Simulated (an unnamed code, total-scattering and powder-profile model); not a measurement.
# Reading a pair distribution function

The sample is crystalline Na4ScBe. Simulated PDF in the usual small-box form: Gaussian pair peaks weighted by bi bj/⟨b⟩² (atomic numbers for X-rays), the baseline −4πρ₀r, resolution damping and a Fourier cut at Qmax. Settings: X-ray weights (bi = Z), Uiso Sc 0.0085, Na 0.0076, Be 0.0111 Å², Qmax 18 Å⁻¹, Qdamp 0.03 Å⁻¹, Qbroad 0.02 Å⁻¹, δ₂ 0 Å², r up to 10.0 Å.

```text
 0.90  -0.45   1.00  -0.50   1.10  -0.52   1.20  -0.58
 1.30  -0.65   1.40  -0.68   1.50  -0.72   1.60  -0.79
 1.70  -0.83   1.80  -0.86   1.90  -0.92   2.00  -0.99
 2.10  -1.01   2.20  -1.06   2.30  -1.12   2.40  -1.17
 2.50  -1.13   2.60  -0.91   2.70  -0.46   2.80  -0.01
 2.90   0.33   3.00   0.90   3.10   1.82   3.20   2.44
 3.30   2.11   3.40   1.03   3.50  -0.29   3.60  -1.23
 3.70  -0.78   3.80   1.38   3.90   3.37   4.00   2.91
 4.10   0.50   4.20  -1.44   4.30  -1.99   4.40  -2.07
 4.50  -2.21   4.60  -2.22   4.70  -2.18   4.80  -2.02
 4.90  -1.14   5.00   0.42   5.10   1.52   5.20   1.40
 5.30   0.41   5.40  -0.49   5.50  -0.24   5.60   1.55
 5.70   3.54   5.80   3.68   5.90   1.88   6.00   0.19
 6.10  -0.06   6.20   0.25   6.30   0.01   6.40  -0.42
 6.50  -0.24   6.60   0.18   6.70  -0.24   6.80  -1.59
 6.90  -2.82   7.00  -3.20   7.10  -2.96   7.20  -2.45
 7.30  -1.92   7.40  -1.84   7.50  -2.06   7.60  -1.21
 7.70   1.35   7.80   3.93   7.90   4.73   8.00   4.13
 8.10   3.08   8.20   1.49   8.30  -0.12   8.40  -0.33
 8.50   0.63   8.60   0.80   8.70  -0.22   8.80  -0.85
 8.90  -0.47   9.00   0.08   9.10   0.43   9.20   0.62
 9.30   0.40   9.40  -0.22   9.50  -0.82   9.60  -1.61
 9.70  -2.65   9.80  -2.86   9.90  -1.74  10.00  -0.59
```
(pairs of r in Å and G in Å⁻²)

Q: Which pairs make the first peaks, at what distances and how many?

| maximum (Å) | G (Å⁻²) | heaviest pairs near it |
| --- | --- | --- |
| 3.22 | 2.5 | Na–Na 3.009 to 3.179 Å, 4.5 per Na on average; Sc–Na 3.347 Å, 3 per Sc on average; Na–Be 3.111 to 3.347 Å, 2.2 per Na on average |
| 3.93 | 3.5 | Sc–Na 3.936 Å, 12 per Sc on average |

Weights bi bj/⟨b⟩² an atom pair: Sc–Sc 3.33, Sc–Na 1.75, Sc–Be 0.64, Na–Na 0.91, Na–Be 0.33, Be–Be 0.12.

Further pairs under 3.3 Å, not among the heaviest above: Na–Na 2.788 Å, 1.5 per Na.

Below the shortest distance G follows −4πρ₀r with ρ₀ = 0.0387 Å⁻³, a slope of -0.487 Å⁻³. The cut at Qmax adds ripples of period 2π/Qmax = 0.35 Å.

The structure:

Space group P-6m2 (no. 187), a = 5.7967 Å, c = 5.3249 Å.

```
site  atom       x       y    z
  1a    Sc       0       0    0
  3k    Na  0.4936  0.9873  1/2
  1e    Na     2/3     1/3    0
  1c    Be     1/3     2/3    0
```

The structure is made up (other elements in a known structure type) and was relaxed with DFT (PBE) in that symmetry; it need not be stable.

The run (unnamed code, cell relaxation, PBE, Na4ScBe, 6 atoms, k-mesh 5×5×6, cutoff 420 eV) took 19 s on 4 threads of Arm Neoverse V2, shared host.

[Logs are printed without paths, hosts, clocks, repeated set-up lines and the standing remarks that a program may print on its own settings, such as how far it seeks lower states.]

[A formula made up here can match a known compound.]
